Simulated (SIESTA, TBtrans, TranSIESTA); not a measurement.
**Green-function transport: Li chain with one bond drawn out by 2.0 Å**

Wanted: T(E) and the current-voltage curve of Li chain with one bond drawn out by 2.0 Å. The current runs along the third cell vector; the first and last atoms are layers of the leads.

Main program and level: SIESTA 5.4.2, TranSIESTA 5.4.2 and TBtrans 5.4.2; PBE, numerical atomic orbitals (DZP), PseudoDojo norm-conserving files converted to PSML; Green functions with half-infinite leads, in the first sound run; inputs show where later runs differ.

## Step 1: The starting structure

The cell holds 10 atoms: 10 Li. Cell: a = 9.000 Å, b = 9.000 Å, c = 31.500 Å, α = 90.0°, β = 90.0°, γ = 90.0°. Regions: left electrode layer, 3 atoms (3 Li); scattering region, 4 atoms (4 Li); right electrode layer, 3 atoms (3 Li). Vacuum lies along a and b. The structure's axis is c.

Structure file:

```xyz
10
Lattice="9.0000 0.0000 0.0000 0.0000 9.0000 0.0000 0.0000 0.0000 31.5000" Properties=species:S:1:pos:R:3
Li    4.5000    4.5000    1.4750
Li    4.5000    4.5000    4.4250
Li    4.5000    4.5000    7.3750
Li    4.5000    4.5000   10.3250
Li    4.5000    4.5000   13.2750
Li    4.5000    4.5000   18.2250
Li    4.5000    4.5000   21.1750
Li    4.5000    4.5000   24.1250
Li    4.5000    4.5000   27.0750
Li    4.5000    4.5000   30.0250
```

## Step 2: One principal layer of the lead

First the electrode alone: a periodic run of one principal layer, saved for the self-energies. Its Fermi level is the reference for all that follows.

ELEC.fdf reads:

```
SystemLabel ELEC
NumberOfAtoms 3
NumberOfSpecies 1
%block ChemicalSpeciesLabel
  1 3 Li
%endblock ChemicalSpeciesLabel
LatticeConstant 1.0 Ang
%block LatticeVectors
  9.000000 0.000000 0.000000
  0.000000 9.000000 0.000000
  0.000000 0.000000 8.850000
%endblock LatticeVectors
AtomicCoordinatesFormat Ang
%block AtomicCoordinatesAndAtomicSpecies
  4.500000 4.500000 1.475000 1
  4.500000 4.500000 4.425000 1
  4.500000 4.500000 7.375000 1
%endblock AtomicCoordinatesAndAtomicSpecies
XC.Functional GGA
XC.Authors PBE
PAO.BasisSize DZP
PAO.EnergyShift 0.01 Ry
PAO.SplitNorm 0.15
Mesh.Cutoff 300 Ry
ElectronicTemperature 300 K
Spin non-polarized
MaxSCFIterations 200
SCF.MustConverge true
SCF.DM.Tolerance 0.0001
SCF.H.Tolerance 0.001 eV
SCF.Mixer.Method Pulay
SCF.Mixer.Weight 0.1
SCF.Mixer.History 10
WriteMullikenPop 1
PAO.Polarization.NonPerturbative true
%block kgrid.MonkhorstPack
  1 0 0 0.0
  0 1 0 0.0
  0 0 34 0.0
%endblock kgrid.MonkhorstPack
Diag.ParallelOverK true
TS.HS.Save true
TS.DE.Save true
```

Command:

```
> OMP_NUM_THREADS=1 mpirun -n 4 siesta ELEC.fdf > main.lead.out
```

What it wrote:

```text
[set-up: chosen lines alone; mixer, timer, moment and ruler lines and repeats of a warning are left out throughout]
                           *  WELCOME TO SIESTA  *
reinit: Reading from file ELEC.fdf
reinit: System Label: ELEC
Semicore shell(s) with  2 electrons included in the valence for Li
%block PAO.Basis                 # Define Basis set
# WARNING: This information might be incomplete!
Li                    3                    # Species label, number of l-shells
 n=1   0   1                         # n, l, Nzeta
   2.447
   1.000
 n=2   0   2                         # n, l, Nzeta
   8.986      6.783
   1.000      1.000
 n=2   1   1                         # n, l, Nzeta
   8.986
   1.000
%endblock PAO.Basis
siesta: System type = bulk
initatomlists: Number of atoms, orbitals, and projectors:      3    18    24
redata: Spin configuration                          = none
redata: Mesh Cutoff                                 =   300.0000 Ry
redata: Max. number of SCF Iter                     =      200
Total number of electrons:     9.000000
siesta: k-grid: Number of k-points = 18
Attempting to read DM from file... Failed...
InitMesh: MESH = 96 x 96 x 96 = 884736
InitMesh: Mesh cutoff (required, used) =   300.000   314.456 Ry
[...]
iscf     Eharris(eV)        E_KS(eV)     FreeEng(eV)     dDmax    Ef(eV) dHmax(eV)
   scf:    1     -584.831378     -584.169948     -584.174345  0.687006 -3.631096  0.325367
   scf:    2     -584.170053     -584.170001     -584.174397  0.000983 -3.605451  0.290753
   scf:    3     -584.170430     -584.170219     -584.174610  0.008578 -3.385105  0.006179
   scf:    4     -584.170216     -584.170218     -584.174611  0.000112 -3.385257  0.001193
   scf:    5     -584.170218     -584.170218     -584.174611  0.000023 -3.384618  0.000297
SCF Convergence by DM+H criterion
max |DM_out - DM_in|         :     0.0000228468
max |H_out - H_in|      (eV) :     0.0002968836
SCF cycle converged after 5 iterations
[...]
siesta: E_KS(eV) =             -584.1702
[...]
Max    0.000000    constrained
[...]
siesta: Final energy (eV):
siesta:  Band Struct. =    -320.157019
siesta:       Kinetic =     422.618646
siesta:       Hartree =     266.096649
siesta:         Edftu =       0.000000
siesta:       Eso     =       0.000000
siesta:    Ext. field =       0.000000
siesta:         Exch. =    -125.861397
siesta:         Corr. =      -6.284397
siesta:     Bulk bias =       0.000000
siesta:   Exch.-corr. =    -132.145794
siesta:  Ion-electron =   -1105.179674
siesta:       Ion-ion =     -35.560045
siesta:       Ekinion =       0.000000
siesta: D3 dispersion =       0.000000
siesta:         Total =    -584.170218
siesta:         Fermi =      -3.384618
[...]
WARNING: BASIS_ENTHALPY and BASIS_HARRIS_ENTHALPY files are deprecated. They will be removed in future releases.
[...]
Mulliken Atomic Populations:
Atom #   charge [q] valence [e]  Species
     1     0.000000    3.000000  Li
     2    -0.000000    3.000000  Li
     3    -0.000000    3.000000  Li
--------------------
 Total    -0.000000
[...]
Job completed
Job completed
```

The job ended after 3 s (4 MPI ranks of Arm Neoverse V2, shared host; peak memory 0.75 GiB).

This step gave:

```
free energy                                    : -584.1746 eV
Fermi energy                                   : -3.385 eV
orbitals                                       : 18
largest coupling past the next principal layer : 0 eV
```

SIESTA lists orbital radii in bohr. The longest on the lead's atoms, 8.99 bohr, is 4.76 Å, so two such orbitals overlap up to 9.51 Å; the nearest atoms of layers two apart are 11.80 Å apart. The projectors of the pseudopotentials let the Hamiltonian reach a little farther than the overlap.

A principal layer may touch only the next one. The stored Hamiltonian has no element past the next layer.

## Step 3: The junction at zero bias

This step: PBE, numerical atomic orbitals (DZP), PseudoDojo norm-conserving files converted to PSML; open system by non-equilibrium Green functions (TranSIESTA 5.4.2).

Now the junction itself. A periodic cycle gives a start, then the density is found from Green functions with open boundaries, summed on a complex contour that starts below the deepest valence shell.

DEV.fdf reads:

```
SystemLabel DEV
NumberOfAtoms 10
NumberOfSpecies 1
%block ChemicalSpeciesLabel
  1 3 Li
%endblock ChemicalSpeciesLabel
LatticeConstant 1.0 Ang
%block LatticeVectors
  9.000000 0.000000 0.000000
  0.000000 9.000000 0.000000
  0.000000 0.000000 31.500000
%endblock LatticeVectors
AtomicCoordinatesFormat Ang
%block AtomicCoordinatesAndAtomicSpecies
  4.500000 4.500000 1.475000 1
  4.500000 4.500000 4.425000 1
  4.500000 4.500000 7.375000 1
  4.500000 4.500000 10.325000 1
  4.500000 4.500000 13.275000 1
  4.500000 4.500000 18.225000 1
  4.500000 4.500000 21.175000 1
  4.500000 4.500000 24.125000 1
  4.500000 4.500000 27.075000 1
  4.500000 4.500000 30.025000 1
%endblock AtomicCoordinatesAndAtomicSpecies
XC.Functional GGA
XC.Authors PBE
PAO.BasisSize DZP
PAO.EnergyShift 0.01 Ry
PAO.SplitNorm 0.15
Mesh.Cutoff 300 Ry
ElectronicTemperature 300 K
Spin non-polarized
MaxSCFIterations 200
SCF.MustConverge true
SCF.DM.Tolerance 0.002
SCF.H.Tolerance 0.03 eV
TS.SCF.DM.Tolerance 0.0001
TS.SCF.H.Tolerance 2.205e-04 Ry
SCF.Mixer.Method Pulay
SCF.Mixer.Weight 0.1
SCF.Mixer.History 10
WriteMullikenPop 1
PAO.Polarization.NonPerturbative true
%block kgrid.MonkhorstPack
  1 0 0 0.0
  0 1 0 0.0
  0 0 5 0.0
%endblock kgrid.MonkhorstPack
%block TS.Elecs
  Left
  Right
%endblock TS.Elecs
%block TS.Elec.Left
  HS ELEC.TSHS
  DM-init bulk
  chemical-potential Left
  semi-inf-direction -A3
  electrode-position 1
  bulk true
  Eta 0.0001 eV
  Out-of-core true
  tbt.Out-of-core false
%endblock TS.Elec.Left
%block TS.Elec.Right
  HS ELEC.TSHS
  DM-init bulk
  chemical-potential Right
  semi-inf-direction +A3
  electrode-position end -1
  bulk true
  Eta 0.0001 eV
  Out-of-core true
  tbt.Out-of-core false
%endblock TS.Elec.Right
%block TS.ChemPots
  Left
  Right
%endblock TS.ChemPots
%block TS.ChemPot.Left
  mu V/2
  contour.eq
    begin
      C-Left
      T-Left
    end
%endblock TS.ChemPot.Left
%block TS.Contour.C-Left
  part circle
  from -70.0 eV + V/2 to -10 kT + V/2
  points 40
  method g-legendre
%endblock TS.Contour.C-Left
%block TS.Contour.T-Left
  part tail
  from prev to inf
  points 10
  method g-fermi
%endblock TS.Contour.T-Left
%block TS.ChemPot.Right
  mu -V/2
  contour.eq
    begin
      C-Right
      T-Right
    end
%endblock TS.ChemPot.Right
%block TS.Contour.C-Right
  part circle
  from -70.0 eV - V/2 to -10 kT - V/2
  points 40
  method g-legendre
%endblock TS.Contour.C-Right
%block TS.Contour.T-Right
  part tail
  from prev to inf
  points 10
  method g-fermi
%endblock TS.Contour.T-Right
TS.Elecs.Neglect.Principal true
TS.Contours.Eq.Pole 2.5 eV
%block TS.Contours.nEq
  neq
%endblock TS.Contours.nEq
%block TS.Contour.nEq.neq
  part line
  from -|V|/2 - 5 kT to |V|/2 + 5 kT
  delta 0.02 eV
  method mid-rule
%endblock TS.Contour.nEq.neq
SaveElectrostaticPotential true
DM.UseSaveDM true
SolutionMethod transiesta
TS.Voltage 0 eV
TS.SCF.dQ.Converge false
TS.Contours.nEq.Eta 0.005 eV
```

Command:

```
> OMP_NUM_THREADS=1 mpirun -n 4 siesta DEV.fdf > main.scf0.out
```

What it wrote:

```text
[set-up: chosen lines alone; mixer, timer, moment and ruler lines and repeats of a warning are left out throughout]
                           *  WELCOME TO SIESTA  *
reinit: Reading from file DEV.fdf
reinit: System Label: DEV
Semicore shell(s) with  2 electrons included in the valence for Li
# WARNING: This information might be incomplete!
siesta: System type = bulk
initatomlists: Number of atoms, orbitals, and projectors:     10    60    80
redata: Spin configuration                          = none
redata: Mesh Cutoff                                 =   300.0000 Ry
redata: Max. number of SCF Iter                     =      200
Total number of electrons:    30.000000
siesta: k-grid: Number of k-points = 3
ts: Voltage                                         =    0.0000 Volts
ts: Electronic temperature                          =  300.000000 K
ts: Solution method                                 =    BTD
ts:           >> Electrodes <<
ts: >> Left
ts:   Semi-infinite direction for electrode         = negative wrt. E3
ts:   Chemical shift                                =    0.000000 eV
ts:   Electronic temperature                        =  300.000000 K
ts:   Bulk H, S in electrode region                 =    T
ts: >> Right
ts:   Semi-infinite direction for electrode         = positive wrt. E3
ts:   Chemical shift                                =    0.000000 eV
ts:   Electronic temperature                        =  300.000000 K
ts:   Bulk H, S in electrode region                 =    T
ts:            >> Residual contour <<
ts:    Number of poles                              =   16
ts:          >> Equilibrium contour <<
 Left principal cell is perfect!
 Right principal cell is perfect!
Attempting to read DM, EDM from TSDE file... Failed...
Attempting to read DM from file... Failed...
transiesta: Initialization run using siesta
InitMesh: MESH = 96 x 96 x 360 = 3317760
InitMesh: Mesh cutoff (required, used) =   300.000   314.456 Ry
[...]
iscf     Eharris(eV)        E_KS(eV)     FreeEng(eV)     dDmax    Ef(eV) dHmax(eV)
   scf:    1    -1946.093341    -1945.783618    -1945.785935  0.687242 -3.527069  5.506559
   scf:    2    -1945.898940    -1946.513021    -1946.516219  0.132822 -3.684951  2.692439
   scf:    3    -1946.780892    -1946.694769    -1946.698380  0.018819 -3.615753  1.116291
   scf:    4    -1946.897100    -1946.818011    -1946.824061  0.072801 -3.564617  0.470953
   scf:    5    -1946.872463    -1946.852805    -1946.861189  0.028497 -3.526357  0.146925
   scf:    6    -1946.813869    -1946.842497    -1946.852942  0.033621 -3.494759  0.575510
   scf:    7    -1946.843858    -1946.853393    -1946.862319  0.030509 -3.430275  0.245194
   scf:    8    -1946.853713    -1946.854935    -1946.864418  0.012157 -3.433591  0.061478
   scf:    9    -1946.855448    -1946.855646    -1946.864803  0.005313 -3.424539  0.069509
   scf:   10    -1946.855771    -1946.855771    -1946.864992  0.001939 -3.425303  0.009906
SCF Convergence by DM+H criterion
max |DM_out - DM_in|         :     0.0019387630
max |H_out - H_in|      (eV) :     0.0099057939
SCF cycle converged after 10 iterations
[...]
*  WELCOME TO TRANSIESTA  *
[...]
transiesta: Initializing bulk DM in electrodes.
[...]
transiesta: Charge distribution, target =     30.00000
Total charge                  [Q]  :     29.97243
Device                        [D]  :     11.50262
Left                          [E1] :     8.48522
Left                 / device [C1] :     0.49229
Right                         [E2] :     8.48522
Right                / device [C2] :     0.49229
Other                         [O]  :      0.51478
Excess charge                [dQ]  : -2.75736E-02
ts-q:         D        E1        C1        E2        C2         dQ
ts-q:    11.564     8.485     0.491     8.485     0.491  0.312E-01
[...]
iscf     Eharris(eV)        E_KS(eV)     FreeEng(eV)     dDmax    Ef(eV) dHmax(eV)
ts-scf:    1    -2031.872314    -2031.583464    -2031.583464  0.019079 -3.425303  0.269404
ts-q:    11.482     8.485     0.486     8.485     0.486 -0.603E-01
ts-scf:    2    -2030.941750    -2031.275915    -2031.275915  0.013071 -3.425303  0.249550
ts-q:    11.517     8.485     0.488     8.485     0.488 -0.229E-01
ts-scf:    3    -2031.541669    -2031.407111    -2031.407111  0.005956 -3.425303  0.041228
ts-q:    11.513     8.485     0.487     8.485     0.487 -0.282E-01
ts-scf:    4    -2031.389855    -2031.398854    -2031.398854  0.001120 -3.425303  0.046768
ts-q:    11.517     8.485     0.487     8.485     0.487 -0.247E-01
ts-scf:    5    -2031.488740    -2031.443583    -2031.443583  0.001758 -3.425303  0.010791
ts-q:    11.511     8.485     0.489     8.485     0.489 -0.263E-01
ts-scf:    6    -2031.432041    -2031.438007    -2031.438007  0.001766 -3.425303  0.050015
ts-q:    11.512     8.485     0.488     8.485     0.488 -0.260E-01
ts-scf:    7    -2031.436798    -2031.437383    -2031.437383  0.000441 -3.425303  0.044392
ts-q:    11.516     8.485     0.487     8.485     0.487 -0.248E-01
ts-scf:    8    -2031.440327    -2031.438833    -2031.438833  0.001385 -3.425303  0.002159
ts-q:    11.516     8.485     0.487     8.485     0.487 -0.242E-01
ts-scf:    9    -2031.443893    -2031.441321    -2031.441321  0.000109 -3.425303  0.003891
mix: Pulay -- inversion failed, > SVD [rank/size] 5 / 8
ts-q:    11.516     8.485     0.487     8.485     0.487 -0.247E-01
ts-scf:   10    -2031.437257    -2031.439327    -2031.439327  0.000092 -3.425303  0.000069
SCF Convergence by DM+H criterion
max |DM_out - DM_in|         :     0.0000919692
max |H_out - H_in|      (eV) :     0.0000687920
     Q(TS) - Q(dev)          :    -0.0247340080
SCF cycle converged after 10 iterations
[...]
siesta: E_KS(eV) =            -1946.9013
[...]
Max    0.064181    constrained
[...]
Max    0.064181    constrained
[...]
transiesta: Charge distribution, target =     30.00000
Total charge                  [Q]  :     29.97527
Device                        [D]  :     11.51582
Left                          [E1] :     8.48522
Left                 / device [C1] :     0.48711
Right                         [E2] :     8.48522
Right                / device [C2] :     0.48711
Other                         [O]  :      0.51478
Excess charge                [dQ]  : -2.47340E-02
[...]
siesta: Final energy (eV):
siesta:  Band Struct. =   -1070.371374
siesta:       Kinetic =    1406.990428
siesta:       Hartree =     883.801386
siesta:         Edftu =       0.000000
siesta:       Eso     =       0.000000
siesta:    Ext. field =       0.000000
siesta:         Exch. =    -418.966089
siesta:         Corr. =     -20.846070
siesta:     Bulk bias =       0.000000
siesta:   Exch.-corr. =    -439.812159
siesta:  Ion-electron =   -3679.867836
siesta:       Ion-ion =    -118.013156
siesta:       Ekinion =       0.000000
siesta: D3 dispersion =       0.000000
siesta:         Total =   -1946.901336
ts:         E-dN  =       0.000000
ts:     Band Stru =    -430.967898
ts:       Kinetic =     562.287297
ts:      Ion-elec =   -2919.702695
ts:         Total =   -2031.439327
siesta:         Fermi =      -3.425303
siesta: Atomic forces (eV/Ang):
siesta:      1   -0.000000    0.000000    0.003167
siesta:      2    0.000000    0.000000    0.025441
siesta:      3   -0.000000   -0.000000   -0.019733
siesta:      4   -0.000000    0.000000    0.064181
siesta:      5    0.000000    0.000000    0.034052
siesta:      6    0.000000   -0.000000   -0.034052
siesta:      7    0.000000   -0.000000   -0.064181
siesta:      8   -0.000000    0.000000    0.019733
siesta:      9    0.000000    0.000000   -0.025441
siesta:     10    0.000000    0.000000   -0.003167
siesta: ----------------------------------------
siesta:    Tot    0.000000    0.000000   -0.000000
[...]
WARNING: BASIS_ENTHALPY and BASIS_HARRIS_ENTHALPY files are deprecated. They will be removed in future releases.
[...]
Mulliken Atomic Populations:
Atom #   charge [q] valence [e]  Species
     1    -0.000000    3.000000  Li
     2    -0.000955    3.000955  Li
     3     0.014788    2.985212  Li
     4     0.009566    2.990434  Li
     5    -0.011031    3.011031  Li
     6    -0.011031    3.011031  Li
     7     0.009566    2.990434  Li
     8     0.014788    2.985212  Li
     9    -0.000955    3.000955  Li
    10    -0.000000    3.000000  Li
--------------------
 Total     0.024734
dhscf: Vacuum level (max, mean) =   -0.093574   -0.199943 eV
[...]
Job completed
Job completed
```

The job ended after 19 s (4 MPI ranks; peak memory 1.1 GiB).

This step gave:

```
orbitals                         : 60
excess charge of the open region : -0.0247 e
```

The open region is not held to a fixed charge; it ends 0.025 electron under neutrality, which is small.

[end of part 1 of 5]

[Logs are printed without paths, hosts, clocks, repeated set-up lines and the standing remarks that a program may print on its own settings, such as how far it seeks lower states.]

[Hosts, paths, dates, database ids (printed as entryN), source tags and the programs' standing remarks are cut or masked in the printed files.]

[The hand estimate by Mott's formula is printed only where it lies within 25 % of the full integral.]
